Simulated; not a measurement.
## Simulated STM of Pt(111)-(2x2)-Ce, fcc site

What would an STM show on Pt(111)-(2x2)-Ce, fcc site at several biases?

Method: plane-wave DFT, PBE, built-in PAW, in the first sound run; inputs show where later runs differ.

Report form: the programs' logs are mostly left out.

## Step 1: The starting structure

The cell holds 17 atoms: 16 Pt and 1 Ce. Its edges and angles: a = 5.544 Å, b = 5.544 Å, c = 26.866 Å, α = 90.0°, β = 90.0°, γ = 60.0°. Vacuum lies along c.

## Step 2: Relaxing the slab

The structure is relaxed first, because levels and dipoles at a surface follow the positions of the outer atoms.

Contents of input.yaml:

```yaml
crystal:
  lattice:
    - [5.5437171645, 0.0, 0.0]
    - [2.7718585823, 4.8009998959, 0.0]
    - [0.0, 0.0, 26.8655672099]
  atoms:
    - { symbol: Pt, position: [0.0, 0.0, 0.3163901188] }
    - { symbol: Pt, position: [0.0, 0.5, 0.3163901188] }
    - { symbol: Pt, position: [0.5, 0.0, 0.3163901188] }
    - { symbol: Pt, position: [0.5, 0.5, 0.3163901188] }
    - { symbol: Pt, position: [0.16666667, 0.16666667, 0.4006322655] }
    - { symbol: Pt, position: [0.16666667, 0.66666667, 0.4006322655] }
    - { symbol: Pt, position: [0.66666667, 0.16666667, 0.4006322655] }
    - { symbol: Pt, position: [0.66666667, 0.66666667, 0.4006322655] }
    - { symbol: Pt, position: [0.33333333, 0.33333333, 0.4848744122] }
    - { symbol: Pt, position: [0.33333333, 0.83333333, 0.4848744122] }
    - { symbol: Pt, position: [0.83333333, 0.33333333, 0.4848744122] }
    - { symbol: Pt, position: [0.83333333, 0.83333333, 0.4848744122] }
    - { symbol: Pt, position: [0.0, 0.0, 0.569116559] }
    - { symbol: Pt, position: [0.0, 0.5, 0.569116559] }
    - { symbol: Pt, position: [0.5, 0.0, 0.569116559] }
    - { symbol: Pt, position: [0.5, 0.5, 0.569116559] }
    - { symbol: Ce, position: [0.1666666667, 0.1666666667, 0.6836098812] }
kpoints:
  mp_grid: { grid: [6, 6, 1] }
hamiltonian:
  xc: pbe
scf:
  occupations: { method: fermi_dirac, width: 0.1 }
  convergence: { dr2_threshold: 1.0e-08 }
efield:
  axis: 3
  dipole_correction: true
  ramp_position: 0.97
  ramp_width: 0.06
relax:
  f_tol: 0.015
  max_steps: 90
  constraints: [{ sites: [0, 1, 2, 3, 4, 5, 6, 7] }]
output:
  write_potential: true
  write_density: true
  volumetric_format: npy
```

On the command line:

```bash
> dft run input.yaml --threads 4 --pin off --max-ram 12288MiB --backend cpu --events-out ev --progress --plain --runs-dir out
```

Run time: 5 min. Hardware: 4 threads of Arm Neoverse V1, shared host; peak memory 2.8 GiB; 20 min of CPU time.

This run has no spin polarisation, although Ce can carry a moment.

Step by step:

```csv
step,energy less that of the first step (eV),largest force component (eV/Å)
1,0.0000,2.9338
2,-1.0483,3.2742
3,-1.8816,3.1117
4,-2.5476,2.1360
5,-2.8551,0.4614
6,-2.8874,0.2075
7,-2.8919,0.0440
8,-2.8921,0.0054
```

The run keeps the 6 symmetry operations that it works with, so distortions that break them were not tested.

The atoms that moved most (Å):

```csv
atom,dx,dy,dz,length
Ce17,0.000,0.000,-0.828,0.828
Pt16,0.000,0.000,0.319,0.319
Pt13,-0.036,-0.021,0.220,0.224
Pt14,0.000,0.042,0.220,0.224
Pt15,0.036,-0.021,0.220,0.224
Pt9,0.005,0.003,0.090,0.091
Pt11,-0.005,0.003,0.090,0.091
Pt10,0.000,-0.006,0.090,0.091
```

Numbers from this step:

- energy at zero smearing: -206941.6736 eV
- work function, upper face: 2.116 eV
- work function, lower face: 5.692 eV
- dipole along the normal: 0.5259 e·Å
- step between the vacuum levels: -3.576 eV

The relaxation took 8 steps and lowered the energy by 2.9 eV; the largest force on the free atoms ends at 0.0054 eV/Å.

The work function of the upper face is 2.12 eV.

## Step 3: Images and spectra

This step: plane-wave DFT, PBE, built-in PAW; Tersoff-Hamann images.

In the Tersoff-Hamann model the current follows the density of the states between the Fermi level and the bias, at the tip's place. That density is a faint tail, so the mesh is dense, empty bands are added and converged tightly, and narrow windows give the spectrum.

Contents of input.yaml:

```yaml
crystal:
  lattice:
    - [5.5437171645, 0.0, 0.0]
    - [2.7718585823, 4.8009998959, 0.0]
    - [0.0, 0.0, 26.8655672099]
  atoms:
    - { symbol: Pt, position: [0.0, 0.0, 0.3163901188] }
    - { symbol: Pt, position: [0.0, 0.5, 0.3163901188] }
    - { symbol: Pt, position: [0.5, 0.0, 0.3163901188] }
    - { symbol: Pt, position: [0.5, 0.5, 0.3163901188] }
    - { symbol: Pt, position: [0.1666666667, 0.1666666667, 0.4006322655] }
    - { symbol: Pt, position: [0.1666666667, 0.6666666667, 0.4006322655] }
    - { symbol: Pt, position: [0.6666666667, 0.1666666667, 0.4006322655] }
    - { symbol: Pt, position: [0.6666666667, 0.6666666667, 0.4006322655] }
    - { symbol: Pt, position: [0.3339188317, 0.3339188317, 0.4882394929] }
    - { symbol: Pt, position: [0.3339188317, 0.8321623367, 0.4882394929] }
    - { symbol: Pt, position: [0.8321623367, 0.3339188317, 0.4882394929] }
    - { symbol: Pt, position: [0.8333333333, 0.8333333333, 0.4857976323] }
    - { symbol: Pt, position: [-0.0043307569, -0.0043307569, 0.5772944494] }
    - { symbol: Pt, position: [-0.0043307569, 0.5086615139, 0.5772944494] }
    - { symbol: Pt, position: [0.5086615139, -0.0043307569, 0.5772944494] }
    - { symbol: Pt, position: [0.5, 0.5, 0.5810079117] }
    - { symbol: Ce, position: [0.1666666667, 0.1666666667, 0.6527942947] }
kpoints:
  mp_grid: { grid: [12, 12, 1] }
hamiltonian:
  xc: pbe
scf:
  occupations: { method: fermi_dirac, width: 0.05 }
  convergence: { dr2_threshold: 1.0e-09 }
  n_extra_bands: 33
efield:
  axis: 3
  dipole_correction: true
  ramp_position: 0.97
  ramp_width: 0.06
output:
  band_densities:
    - { e_range: [-0.2, 0] }
    - { e_range: [-0.7, 0] }
    - { e_range: [-1.5, 0] }
    - { e_range: [0, 0.2] }
    - { e_range: [0, 0.7] }
    - { e_range: [0, 1.5] }
    - { e_range: [-2.0, -1.8] }
    - { e_range: [-1.8, -1.6] }
    - { e_range: [-1.6, -1.4] }
    - { e_range: [-1.4, -1.2] }
    - { e_range: [-1.2, -1.0] }
    - { e_range: [-1.0, -0.8] }
    - { e_range: [-0.8, -0.6] }
    - { e_range: [-0.6, -0.4] }
    - { e_range: [-0.4, -0.2] }
    - { e_range: [0.2, 0.4] }
    - { e_range: [0.4, 0.6] }
    - { e_range: [0.6, 0.8] }
    - { e_range: [0.8, 1.0] }
    - { e_range: [1.0, 1.2] }
    - { e_range: [1.2, 1.4] }
    - { e_range: [1.4, 1.6] }
    - { e_range: [1.6, 1.8] }
    - { e_range: [1.8, 2.0] }
  band_residual_tolerance: 0.0001
  dos: { projected: true, e_range: [-5, 4] }
  write_potential: true
  write_density: true
  volumetric_format: npy
```

Wall time 5 min (4 threads); peak memory 4.4 GiB.

Numbers from this step:

- energy at zero smearing: -206941.5808 eV
- work function, upper face: 2.070 eV
- work function, lower face: 5.703 eV
- dipole along the normal: 0.5342 e·Å
- decay constant at -0.2 V: 0.7025 Å⁻¹
- decay constant at -0.7 V: 0.7030 Å⁻¹
- decay constant at -1.5 V: 0.7357 Å⁻¹
- decay constant at +0.2 V: 0.6512 Å⁻¹
- decay constant at +0.7 V: 0.5818 Å⁻¹
- step between the vacuum levels: -3.632 eV

Tip height over the top atom over a1 and a2. Constant current at the density 1.549e-03 e/Å^3, sample bias +0.2 V.

Values in Å, 12 rows by 16 columns, each cell a mean:
```
2.39 2.49 2.59 2.66 2.70 2.70 2.66 2.59 2.48 2.37 2.25 2.14 2.07 2.08 2.15 2.25
2.23 2.33 2.41 2.49 2.54 2.56 2.54 2.50 2.42 2.34 2.24 2.15 2.05 2.02 2.05 2.12
2.13 2.20 2.27 2.33 2.38 2.41 2.41 2.40 2.35 2.30 2.23 2.16 2.09 2.05 2.04 2.07
2.17 2.18 2.20 2.23 2.25 2.27 2.28 2.28 2.27 2.25 2.22 2.20 2.17 2.16 2.16 2.16
2.31 2.29 2.27 2.25 2.23 2.22 2.21 2.21 2.21 2.21 2.22 2.24 2.26 2.28 2.30 2.31
2.47 2.45 2.41 2.36 2.30 2.25 2.21 2.18 2.18 2.19 2.23 2.27 2.33 2.39 2.43 2.46
2.65 2.64 2.61 2.55 2.46 2.38 2.30 2.23 2.19 2.19 2.23 2.30 2.39 2.47 2.55 2.61
2.76 2.79 2.77 2.72 2.62 2.52 2.42 2.32 2.24 2.21 2.23 2.29 2.40 2.50 2.60 2.69
2.83 2.87 2.89 2.86 2.77 2.67 2.55 2.43 2.31 2.24 2.23 2.27 2.37 2.48 2.61 2.72
2.80 2.89 2.93 2.93 2.88 2.79 2.67 2.54 2.39 2.29 2.23 2.22 2.30 2.41 2.54 2.67
2.71 2.81 2.88 2.91 2.89 2.83 2.73 2.61 2.45 2.33 2.24 2.19 2.22 2.31 2.43 2.56
2.57 2.68 2.77 2.83 2.84 2.80 2.73 2.63 2.49 2.36 2.25 2.16 2.14 2.20 2.30 2.43
```
Columns: a1 from 0 to 0.95; rows upwards: a2 from 0 to 0.95.

Tip height over the top atom over a1 and a2. Constant current at the density 2.427e-04 e/Å^3, sample bias +0.2 V.

Ten even steps from '0' (3.89 Å) to '9' (4.16 Å):
```
34567777654321000012
23456666654321000001
12344555544321000000
01223444443221000000
01122333333221100000
01112222222221110000
11111122222211111111
22222111111111222222
33322221111112222333
44443322111112233444
66554432211112234455
77766543221112234566
78877654322112234567
88988765432212234567
89999876543211234567
89999987643221223467
78999987654221122456
78999998754321112345
67889988764321111234
46778887764321000123
```
Columns: a1 from 0 to 0.95; rows upwards: a2 from 0 to 0.95.

Tip height over the top atom over a1 and a2. Constant current at the density 3.039e-04 e/Å^3, sample bias -0.2 V.

Ten even steps from '_' (1.72 Å) to '@' (2.97 Å):
```
++**####%%%%%%%%####**++--::........::--
==++****##########****++==::..______..::
::==++++**########**++++==::..________..
::--==++++**********++++==--::..______..
..::--====++++++++++++====--::....____..
::::----====++++++++++====----::::......
::------======++++++++======------::::::
======================================--
++++++++========================++++++++
******++++++++++==========++++++++++****
######******++++++========++++++******##
%%%%%%######**++++++======++++++**######
%%%%%%%%%%####**++++++====++++++**####%%
@@@@@@@@@@%%####**++++======++++**####%%
@@@@@@@@@@@@%%####**++========++**####%%
@@@@@@@@@@@@@@%%##**++==========++**##%%
%%@@@@@@@@@@@@%%##**++++==----==++++**##
%%%%@@@@@@@@@@%%%%##**++==------==++**##
##%%%%@@@@@@@@%%%%##**++==--::::--==++**
**##%%%%@@@@@@%%%%##**++==::::..::::==++
```
Columns: a1 from 0 to 0.95; rows upwards: a2 from 0 to 0.95.

Tip height over the top atom over a1 and a2. Constant current at the density 2.203e-04 e/Å^3, sample bias -1.5 V.

Ten even steps from '0' (3.74 Å) to '9' (4.26 Å):
```
45677887765432100123
34566777665432100012
23445666654432100001
12334555554332100000
11223444444322110000
11122333333322111111
22222223333222222222
33322222222222223333
44433322222222333444
55544433222223344455
66665543322223345566
77776654332223345667
88887765433223345677
89998876543222345678
89999887654322345678
89999987654322234567
89999998764322223467
78999998765432123456
67899998765432112345
56788888765432111234
```
Columns: a1 from 0 to 0.95; rows upwards: a2 from 0 to 0.95.

Density over a1 and a2. Constant height 4 Å over the top atom, sample bias +0.7 V.

Ten even steps from '_' (0.83 × 1e-3 e/Å³) to '@' (1.27 × 1e-3 e/Å³):
```
--==++**########**++==--::..________..::
::--==++++******++++==--::..__________..
..::----==++++++++==----::..____________
__..::::----======----::::..____________
__......::::--------::::......__________
__........::::::::::::::........________
........................................
::::::..........................::::::::
------::::::................::::::------
======----::::..............::::----====
++++++++==----::............::----==++++
********++++==--::..........::--==++++**
##%%%%####**++==--::........::--==++**##
%%%%%%%%%%##**++==--::......::--==++**##
%%@@@@@@@@%%##**++--::::....::::--++**##
%%@@@@@@@@@@%%##++==--::......::--==++##
##%%@@@@@@@@%%##**++--::........::--++**
**%%%%@@@@@@%%%%**++==--::......::--==++
++**%%%%@@@@%%%%**++==--::........::--==
==++**##%%%%%%##**++==--::..______..::--
```
Columns: a1 from 0 to 0.95; rows upwards: a2 from 0 to 0.95.

Local density of states 4 A over the top atom against energy, zero at the Fermi level; values in e/(Å³ eV):

```csv
energy (eV),mean over the cell,over Ce (atom 17)
-1.90,3.7e-5,6.7e-5
-1.70,4.5e-5,7.4e-5
-1.50,4.1e-5,7.5e-5
-1.30,3.9e-5,6.8e-5
-1.10,1.0e-4,1.7e-4
-0.90,8.6e-5,1.4e-4
-0.70,1.2e-4,1.9e-4
-0.50,2.0e-4,3.1e-4
-0.30,3.2e-4,4.7e-4
-0.10,2.1e-4,3.1e-4
0.10,0.00121,0.00152
0.30,0.00105,0.00109
0.50,0.00188,0.00261
0.70,0.00387,0.00520
0.90,0.00298,0.00394
1.10,0.00466,0.00540
1.30,0.00420,0.00426
1.50,0.00432,0.00500
1.70,0.00441,0.00965
1.90,0.0112,0.0278
```

States from 0 to 0.2 eV. The planar mean of the window's density by height over the top atom:

```csv
height over the top atom (Å),planar mean of the window's density (e/Å³)
1.50,0.00531
1.75,0.00376
2.00,0.00278
2.25,0.00207
2.50,0.00155
2.75,0.00116
3.00,8.6e-4
3.25,6.3e-4
3.50,4.6e-4
3.75,3.4e-4
4.00,2.4e-4
4.25,1.7e-4
4.50,1.3e-4
4.75,8.9e-5
5.00,6.3e-5
5.25,4.5e-5
5.50,3.1e-5
5.75,2.2e-5
6.00,1.5e-5
6.25,1.1e-5
6.50,7.3e-6
6.75,5.0e-6
7.00,3.4e-6
7.25,2.3e-6
```

Projected DOS per atom over height of the atomic layer and energy from the Fermi level. Layers: Pt4 Pt4 Pt4 Pt4 Ce from below.

Ten even steps from '_' (0.2 states/eV) to '@' (21.4 states/eV), each cell a mean:
```
__________
__________
________..
________..
________..
________..
__________
__________
________++
________@@
__________
__________
__________
__________
__________
__________
__________
..________
__________
__________
__________
__________
```
Columns: height of the atomic layer (Å) from 8.5 to 17.5 (not evenly spaced); rows upwards: energy from the Fermi level (eV) from -4.97 to 3.92.

Band density in the ca plane at fractional y = 0.167, with atoms of Pt and Ce within 0.2 Å of it.

Ten steps, logarithmic in the rise over the least value, from '0' (0.00 Å⁻³) to '9' (0.28 Å⁻³), each cell a mean:
```
65311222112466431355421111110000000000000000
65312332112466431245421111100000000000000000
44225666421344321133321100000000000000000000
22137888631222110112110000000000000000000000
10147888631011000000000000000000000000000000
11137888631111100011100000000000000000000000
33136777521233210123211000000000000000000000
55313444312455421244321111000000000000000000
65311221113566531355421111100000000000000000
54313444312455421244322222210000000000000000
33136777621233210122212466421100000000000000
11147888731111100011112699732100000000000000
10147988631010000000002799742100000000000000
22137888631122110122112578631100000000000000
44225666411344321234322344311000000000000000
```
Columns run along c (16.0 Å, from fractional 0.32 to 0.91 of the cell), rows up along a (5.5 Å). Atoms in or near the plane, at fractional coordinates: Pt at (0.40, 0.17), Pt at (0.40, 0.67), Ce at (0.65, 0.17).

Band density in the ca plane at fractional y = 0.167, with atoms of Pt and Ce within 0.2 Å of it.

Ten steps, logarithmic in the rise over the least value, from '0' (0.00 Å⁻³) to '9' (0.59 Å⁻³), each cell a mean:
```
76412333213676531356532222111100000000000000
76412333213676532356532211111000000000000000
54225777522455431244421111100000000000000000
32147989731233211122211111000000000000000000
11158999741111110111111100000000000000000000
21148999741122110112111110000000000000000000
43236888631344321233321111000000000000000000
65323555313566531355432111110000000000000000
76411222114677532356532211111000000000000000
65324555323566531355433233211100000000000000
43236888632344321233333466422110000000000000
21148999741122210112223699742110000000000000
11158999741111100111113799742210000000000000
32147989731233210123223578632110000000000000
54225676522455421244433344321110000000000000
```
Columns run along c (16.0 Å, from fractional 0.32 to 0.91 of the cell), rows up along a (5.5 Å). Atoms in or near the plane, at fractional coordinates: Pt at (0.40, 0.17), Pt at (0.40, 0.67), Ce at (0.65, 0.17).

Band density in the ca plane at fractional y = 0.167, with atoms of Pt and Ce within 0.2 Å of it.

Ten steps, logarithmic in the rise over the least value, from '0' (0.00 × 1e-1 Å⁻³) to '9' (7.85 × 1e-1 Å⁻³), each cell a mean:
```
87523444335777643466654332211110000000000000
77523444335777643467654322111100000000000000
65436777534566532355543221111000000000000000
43258999742344321233322211110000000000000000
22258999842222211122222111100000000000000000
32258999842233221233222211100000000000000000
54347888643455432345433221110000000000000000
76434565434677642466643321111000000000000000
87522333225777643567654322111100000000000000
76434665434677642456544333322110000000000000
54347888643455432344444566532211000000000000
32258999842233211223333699743211000000000000
22258999841122211122223799743211000000000000
43358999742344321233334688642211000000000000
65436777533566532355544444322110000000000000
```
Columns run along c (16.0 Å, from fractional 0.32 to 0.91 of the cell), rows up along a (5.5 Å). Atoms in or near the plane, at fractional coordinates: Pt at (0.40, 0.17), Pt at (0.40, 0.67), Ce at (0.65, 0.17).

By hand: a state at energy E under a flat barrier decays with κ = 0.512 √(barrier in eV) Å⁻¹. For the window at +0.2 V the mean barrier is 2.07 − (+0.10) = 1.97 eV, so κ = 0.72 Å⁻¹ for states at the zone centre; the fit gives 0.65 Å⁻¹. It is smaller, as where the barrier has not reached its full height so near the surface.

Over the biases and setpoints the corrugation runs from 0.27 to 1.5 Å.

[end of part 1 of 2]

[Logs are printed without paths, hosts, clocks, repeated set-up lines and the standing remarks that a program may print on its own settings, such as how far it seeks lower states.]

[Hosts, paths, dates, database ids (printed as entryN), source tags and the programs' standing remarks are cut or masked in the printed files.]
